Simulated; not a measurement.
Records of electronic-structure calculations.

## Arsenene bilayer (AB) in a perpendicular field

The cell holds 4 atoms: 4 As. Its edges and angles: a = 3.669 Å, b = 3.669 Å, c = 22.926 Å, α = 90.0°, β = 90.0°, γ = 120.0°. Regions: layer 1: arsenene, 2 atoms (2 As); layer 2: arsenene, 2 atoms (2 As). Vacuum lies along c.

```xyz
4
Lattice="3.6694 0.0000 0.0000 -1.8347 3.1778 0.0000 0.0000 0.0000 22.9259" Properties=species:S:1:pos:R:3
As    1.8347    1.0593    9.0000
As    0.0000    2.1186   10.3458
As    0.0000    0.0000   12.5801
As    1.8347    1.0593   13.9259
```

| Item | Value |
| --- | --- |
| method | plane-wave DFT, PBE-D3(BJ), built-in PAW (and 1 further level or step) |
| program | unnamed code |
| settings of one run | cutoff 420 eV, 18×18×1 k-mesh, smearing width 0.05 eV, 2 layers, stack arsenene bilayer (AB) |
| cost | 9 runs, 11 min in all on 4 threads of Arm Neoverse N1, shared host (the runs of this entry) |
| notes | The program’s warnings: xc potential rough in thin density. Semilocal functionals give gaps that are too small, and excitons are not included. Spin-orbit coupling is left out. |
| gap without field | 0.111 eV |
| ionisation energy, upper face | 4.19 eV |
| electron affinity, upper face | 4.08 eV |
| equivalent conductor thickness, atoms held | 7.44 Å |

The induced dipole equals that of a perfect conductor 7.44 Å thick, while the outer atoms lie 4.93 Å apart; an out-of-plane ε follows only once a thickness t is chosen, by 1 − 1/ε = 7.44 Å / t. The gap stays within 0.01 eV of 0.11 eV over the fields run, up to 0.35 V/Å in size.

[Logs are printed without paths, hosts, clocks, repeated set-up lines and the standing remarks that a program may print on its own settings, such as how far it seeks lower states.]

[Hosts, paths, dates, database ids (printed as entryN), source tags and the programs' standing remarks are cut or masked in the printed files.]

[Maps of the electrostatic potential energy from the program leave out the sawtooth potential of an applied field or a dipole correction, so their vacuum need not be flat; planar profiles and work functions include it.]
